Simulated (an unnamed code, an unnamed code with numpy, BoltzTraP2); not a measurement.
# Band extrema and thermoelectric coefficients of LiAgH2 (invented, CuAu-ordered zincblende type), part 3 of 4

Aim: where do the bands of LiAgH2 (invented, CuAu-ordered zincblende type) have their extrema, how heavy are electrons and holes, and what Seebeck coefficient follows?

unnamed code; DFT LDA, scalar-relativistic, plane waves, PAW.

So far, gap on the ground-state mesh (eV): step 2 (a first look on a coarse mesh) 0.964; step 3 (relaxing the structure) 0.828; step 5 (tight relaxation) 0.828. The relaxed cell has a = 3.004, c = 4.266 Å (conventional setting).

### Step 9. Effective masses

Central differences along 13 directions give the curvature at each extremum. Two step lengths are used, which the caption names.

The input, input.yaml:

```yaml
crystal:
  lattice:
    - [3.0040914989, 0.0, 0.0]
    - [0.0, 3.0040914989, 0.0]
    - [0.0, 0.0, 4.2656850967]
  atoms:
    - { symbol: Li, position: [0.0, 0.0, 0.0] }
    - { symbol: Ag, position: [0.5, 0.5, 0.5] }
    - { symbol: H, position: [0.0, 0.5, 0.2472578721] }
    - { symbol: H, position: [0.5, 0.0, 0.7527421279] }
kpoints:
  mp_grid: { grid: [10, 10, 6] }
hamiltonian:
  xc: lda
scf:
  occupations: { method: gaussian, width: 0.01 }
  n_extra_bands: 10
output:
  eigenvalues: true
  eigenstates:
    kpoints:
      - [0.0, -0.5, -0.5]
      - [0.003824928, -0.5, -0.5]
      - [0.0, -0.496175072, -0.5]
      - [0.0, -0.5, -0.494568761]
      - [0.002704633, -0.497295367, -0.5]
      - [0.002704633, -0.502704633, -0.5]
      - [0.002704633, -0.5, -0.496159534]
      - [0.002704633, -0.5, -0.503840466]
      [... 151 more points cut here ...]
checkpoint:
  read: start.run
  write: ck
  compress: false
  write_wavefunctions: false
  write_every: 100000
```

The run is started by

```bash
> dft run input.yaml --threads 2 --pin off --max-ram 5120MiB --backend cpu --events-out ev --progress --plain --runs-dir out
```

Numbers of over 12 decimals in the logs are rounded to 6 here.

The program printed:

```text
[...]
Crystal: 4 atoms, lattice volume = 38.496 Å³
Basis set: ecut = 420 eV, 727 PW (Γ)
Bands: 22, of which v1, the nominal top of the filled ones, is band 12 counted from 1 (11 counted from 0)
Symmetry: 8 space group operations
[...]
k-points: 84 of 600 (time reversal used)
[...]
SCF iter   2: F=-7691.689430 eV  HF=-7691.689430 eV  |F-HF|=1.82e-12  |Δ(HF+E_count)|=   1.61e-8  Δρ=1.09e-7  dr2=3.61e-12  ethr=1.00e-12  ⟨swp⟩=4.1  Hψ=4803  notcnv=0
SCF 1 converged in 2 iterations: F = -7691.689430 eV  dr2 = 3.61e-12
[...]
SCF converged after 2 iterations
Free energy (F): -7691.689430 eV
[...]
Internal energy: -7691.689430 eV  (E = F + TS)
E sigma→0 (E₀):  -7691.689430 eV
Fermi energy:    8.153883 eV
[...]
--- Band table (eV; the first three rows and the last of 84) ---
  k-point 0: bands = [... 8 lower, 4.0889, 4.0889, 4.6071, 5.9501, 13.3022, 16.6039, 16.6039, 17.0790, ... 6 higher]
  k-point 1: bands = [... 8 lower, 4.0744, 4.0744, 4.6075, 5.4907, 13.7675, 16.5917, 16.9126, 16.9126, ... 6 higher]
  k-point 2: bands = [... 8 lower, 4.0458, 4.0458, 4.5733, 4.6084, 14.2613, 16.8401, 17.8021, 17.8021, ... 6 higher]
  k-point 83: bands = [... 8 lower, 4.2947, 5.0277, 7.4796, 7.4796, 12.4201, 12.4201, 12.5652, 13.6506, ... 6 higher]
```

Elapsed: 5.8 s, on 2 threads of Arm Neoverse V2, shared host; peak memory 0.35 GiB.

Numbers from this step:

```
gap                             : 0.7303 eV
least direct gap at the extrema : 2.801 eV
```

Principal masses from central differences at 0.008 and 0.03 1/Å; none where several bands meet, where no mass tensor could be fitted or where the gap at the point is too small for a parabola. Band extrema:

```
      band             point      k1      k2      k3  valleys in the zone  degeneracy  E - E_VBM (eV)  direct gap there (eV)  m1 (m_e)  m2 (m_e)  m3 (m_e)  DOS mass of one valley (m_e)  conductivity mass (m_e)  non-parabolicity (1/eV)
conduction                 R       0    -0.5    -0.5                    2           1          0.7303                  2.801     0.135     0.487      1.53                         0.465                    0.297                        -
   valence          Γ-M 0.52  0.2624  0.2624       0                    4           1               0                  4.486     0.452     0.744      1.39                         0.777                    0.702                        -
   valence  (0.41,0.41,0.49)  0.4061  0.4061  0.4909                    8           1         -0.2033                   3.51     0.471     0.542      2.92                         0.907                    0.696                        -
```

Cartesian directions of the cell. Directional masses, by row:

```
      band             point  branch from the edge  offset from the edge (eV)  m along 100 (m_e)  m along 010 (m_e)  m along 001 (m_e)  m along 110 (m_e)  m along 101 (m_e)  m along 011 (m_e)  m along 111 (m_e)
conduction                 R                     1                          0               1.53              0.135              0.487              0.249              0.736              0.212              0.297
   valence          Γ-M 0.52                     1                          0              0.563              0.563               1.39              0.452              0.802              0.802              0.584
   valence  (0.41,0.41,0.49)                     1                          0              0.506              0.506               2.77              0.545              0.943              0.943              0.839
```

The refined gap is 0.730 eV, 98 meV under the value on the ground-state mesh, which misses an extremum.

### Step 10. Transport from the interpolated bands

The bands are interpolated by star functions and summed on a fine mesh. With rigid bands and one relaxation time τ, the Seebeck coefficient is free of τ and the conductivities scale with it.

This step: DFT LDA, scalar-relativistic, plane waves, PAW (unnamed code with numpy post-processing).

This step gave:

```
hole density-of-states mass at 300 K     : 2 m_e, all valleys
electron density-of-states mass at 300 K : 0.733 m_e, all valleys; rough where light
gap used                                 : 0.7303 eV
```

Rigid bands, constant relaxation time; rows that the mesh does not resolve are left out; y agrees with x. Transport, by row, the first 40 of 47 rows:

```
T (K)  doping (cm^-3, + holes)  mu - E_VBM (eV)  S x (uV/K)  S z (uV/K)  sigma/tau x (1/(Ω m s))  sigma/tau z (1/(Ω m s))  kappa_e/tau x (W/(m K s))  kappa_e/tau z (W/(m K s))  S² sigma/tau x (W/(m K² s))  S² sigma/tau z (W/(m K² s))  R_H, B along z (cm³/C)  Lorenz number (1e-8 V²/K²)  conductivity mass (m_e)  minority/majority carriers  mean S with tau ~ 1/DOS (uV/K)
  300                 -1.00e21            1.216       -15.2       -21.9                  9.12e19                  5.47e19                    6.64e14                    3.95e14                      2.11e10                      2.62e10                -0.00274                        2.42                    0.357                    2.70e-22                              -9
  300                 -3.00e20           0.9491       -47.4       -48.5                  3.09e19                  1.71e19                    2.10e14                    1.20e14                      6.96e10                      4.01e10                -0.00757                        2.28                    0.321                    2.70e-17                           -31.1
  300                 -1.00e20           0.8314       -93.8       -95.8                  1.07e19                  5.74e18                    6.91e13                    3.73e13                      9.39e10                      5.27e10                 -0.0212                        2.16                    0.312                    7.70e-15                           -67.2
  300                 -1.00e19           0.7243      -257.2      -259.3                  1.10e18                  5.76e17                    6.18e12                    3.30e12                      7.27e10                      3.88e10                    -0.2                        1.88                    0.305                    4.80e-12                          -215.3
  300                 -3.00e18           0.6892      -357.7      -359.6                  3.31e17                  1.73e17                    1.82e12                    9.74e11                      4.23e10                      2.24e10                  -0.663                        1.85                    0.304                    6.30e-11                            -313
  300                 -1.00e18           0.6596      -451.4      -453.3                  1.10e17                  5.77e16                    6.05e11                    3.23e11                      2.25e10                      1.19e10                   -1.99                        1.84                    0.304                    5.90e-10                          -405.8
  300                 -1.00e17           0.5996      -649.4      -651.3                  1.10e16                  5.77e15                    6.03e10                    3.22e10                       4.65e9                       2.45e9                   -19.8                        1.83                    0.304                     6.00e-8                          -603.4
  300                  1.00e17           0.1698       797.1       797.3                  4.77e15                  2.08e15                    2.86e10                    1.25e10                       3.03e9                       1.32e9                      56                           2                    0.728                     6.00e-8                             746
  300                  1.00e18           0.1102       598.8         599                  4.77e16                  2.08e16                    2.86e11                    1.25e11                      1.71e10                       7.45e9                     5.6                           2                    0.728                    6.00e-10                           547.8
  300                  3.00e18           0.0815       504.3       504.5                  1.43e17                  6.23e16                    8.60e11                    3.77e11                      3.64e10                      1.59e10                    1.86                        2.01                    0.728                    6.60e-11                           453.4
  300                  1.00e19           0.0496       401.3       401.5                  4.77e17                  2.08e17                    2.88e12                    1.26e12                      7.69e10                      3.35e10                   0.559                        2.01                    0.727                    5.80e-12                           350.9
  300                  3.00e19            0.019       308.7         309                  1.44e18                  6.24e17                    8.74e12                    3.83e12                      1.37e11                      5.96e10                   0.186                        2.03                    0.726                    5.90e-13                           259.5
  300                  1.00e20          -0.0199       212.1       212.5                  4.81e18                  2.09e18                    3.03e13                    1.33e13                      2.16e11                      9.45e10                  0.0556                         2.1                    0.722                    3.90e-14                             166
  300                  3.00e20           -0.069       135.6       136.3                  1.47e19                  6.39e18                    9.84e13                    4.32e13                      2.69e11                      1.19e11                  0.0184                        2.24                     0.71                    2.00e-15                            93.9
  300                  1.00e21          -0.1593        80.6        81.3                  5.08e19                  2.23e19                    3.72e14                    1.65e14                      3.30e11                      1.48e11                 0.00543                        2.44                    0.682                    1.80e-17                            35.4
  600                 -1.00e21            1.212         -40       -43.7                  9.07e19                  5.44e19                    1.28e15                    7.69e14                      1.45e11                      1.04e11                -0.00276                        2.35                    0.358                    1.50e-11                             -23
  600                 -3.00e20           0.9403       -88.2       -92.1                  3.03e19                  1.70e19                    3.88e14                    2.21e14                      2.35e11                      1.44e11                -0.00783                        2.14                    0.327                     9.50e-9                           -62.2
  600                 -1.00e20           0.8112      -157.6      -161.6                  1.05e19                  5.72e18                    1.22e14                    6.83e13                      2.61e11                      1.49e11                 -0.0219                        1.95                    0.317                     3.50e-7                          -123.1
  600                 -3.00e19           0.7217      -250.8      -254.7                  3.19e18                  1.72e18                    3.53e13                    1.96e13                      2.01e11                      1.12e11                  -0.071                        1.85                    0.313                     6.50e-6                          -210.6
  600                 -1.00e19           0.6569      -342.1        -346                  1.07e18                  5.74e17                    1.16e13                    6.44e12                      1.25e11                      6.87e10                  -0.211                        1.83                    0.312                     6.90e-5                          -299.9
  600                 -3.00e18           0.5918      -444.1        -448                  3.22e17                  1.72e17                    3.66e12                    2.00e12                      6.34e10                      3.46e10                    -0.7                         1.9                    0.311                     8.00e-4                          -401.4
  600                 -1.00e18           0.5345      -532.9      -537.7                  1.08e17                  5.80e16                    1.76e12                    9.08e11                      3.08e10                      1.68e10                   -2.06                        2.69                     0.31                      0.0073                          -494.2
  600                 -1.00e17           0.4356      -482.1      -520.6                  1.85e16                  9.66e15                    3.74e12                    1.71e12                       4.30e9                       2.62e9                   -8.64                        32.9                        -                        0.33                          -620.5
  600                  1.00e17           0.3785       170.8        88.7                  1.27e16                  6.08e15                    5.30e12                    2.62e12                       3.70e8                     47900000                    4.91                        70.1                        -                        0.33                          -461.7
  600                  1.00e18           0.2798       678.7       675.6                  5.04e16                  2.22e16                    1.95e12                    9.96e11                      2.32e10                      1.01e10                    5.19                        6.63                    0.692                      0.0073                             502
  600                  3.00e18           0.2232       607.8       609.7                  1.48e17                  6.51e16                    2.37e12                    1.12e12                      5.48e10                      2.42e10                    1.81                         2.7                    0.702                     8.20e-4                           526.8
  600                  1.00e19           0.1605       507.1       509.7                  4.93e17                  2.16e17                    6.57e12                    3.00e12                      1.27e11                      5.62e10                   0.546                        2.24                    0.703                     7.30e-5                           438.5
  600                  3.00e19           0.1023       413.6       416.2                  1.48e18                  6.50e17                    1.94e13                    8.84e12                      2.53e11                      1.13e11                   0.182                         2.2                    0.702                     7.90e-6                           346.2
  600                  1.00e20           0.0351         313       315.8                  4.95e18                  2.18e18                    6.51e13                    2.97e13                      4.85e11                      2.17e11                  0.0545                        2.21                      0.7                     6.50e-7                           246.2
  600                  3.00e20          -0.0352       226.7       229.8                  1.50e19                  6.59e18                    1.99e14                    9.12e13                      7.69e11                      3.48e11                  0.0181                        2.23                    0.694                     5.50e-8                           160.8
  600                  1.00e21          -0.1376       146.8         151                  5.07e19                  2.26e19                    6.75e14                    3.13e14                      1.09e12                      5.15e11                 0.00534                        2.24                    0.682                     2.30e-9                            84.8
  900                 -1.00e21            1.204       -59.7       -64.7                  8.98e19                  5.42e19                    1.81e15                    1.11e15                      3.20e11                      2.27e11                -0.00279                        2.25                    0.362                     8.40e-8                           -35.8
  900                 -3.00e20            0.924      -122.7      -127.9                  2.97e19                  1.69e19                    5.36e14                    3.12e14                      4.47e11                      2.76e11                -0.00805                        2.02                    0.332                     1.00e-5                           -90.7
  900                 -1.00e20           0.7775      -201.6      -206.9                  1.02e19                  5.68e18                    1.73e14                    9.90e13                      4.16e11                      2.43e11                 -0.0228                        1.89                    0.323                     2.00e-4                          -163.7
  900                 -3.00e19           0.6618      -297.3      -302.9                  3.12e18                  1.72e18                    5.70e13                    3.18e13                      2.76e11                      1.57e11                 -0.0738                        2.03                    0.319                       0.003                          -257.7
  900                 -1.00e19           0.5721      -373.1      -381.2                  1.08e18                  5.92e17                    3.78e13                    1.92e13                      1.51e11                      8.61e10                  -0.207                        3.81                    0.315                       0.028                          -345.3
  900                 -3.00e18           0.4928      -359.3      -383.1                  4.36e17                  2.35e17                    5.92e13                    2.81e13                      5.63e10                      3.44e10                  -0.425                        14.7                        -                        0.21                          -415.6
  900                 -1.00e18           0.4541      -247.6      -290.9                  3.08e17                  1.62e17                    7.93e13                    3.79e13                      1.89e10                      1.37e10                  -0.405                        28.1                        -                        0.57                          -430.6
  900                 -1.00e17           0.4344        -147      -201.2                  2.73e17                  1.41e17                    8.84e13                    4.29e13                       5.90e9                       5.70e9                  -0.282                        35.5                        -                        0.94                          -425.2
  900                  1.00e17             0.43      -120.5      -176.8                  2.68e17                  1.38e17                    9.00e13                    4.39e13                       3.89e9                       4.30e9                  -0.242                          37                        -                        0.94                          -422.1
```

Mean of the diagonal. The Seebeck coefficient by p-type doping:

```
p-type doping (cm^-3)  300 K (μV/K)  600 K (μV/K)  900 K (μV/K)
               1.0e17           797           143          -139
               1.0e18           599           678         -11.8
               3.0e18           504           608           247
               1.0e19           401           508           493
               3.0e19           309           414           469
               1.0e20           212           314           376
               3.0e20           136           228           286
               1.0e21          80.8           148           195
```

[end of part 3 of 4]

[Launcher and loader lines and one remark on files are left out of these logs.]

[Logs are printed without paths, hosts, clocks, repeated set-up lines and the standing remarks that a program may print on its own settings, such as how far it seeks lower states.]

[Hosts, paths, dates, database ids (printed as entryN), source tags and the programs' standing remarks are cut or masked in the printed files.]
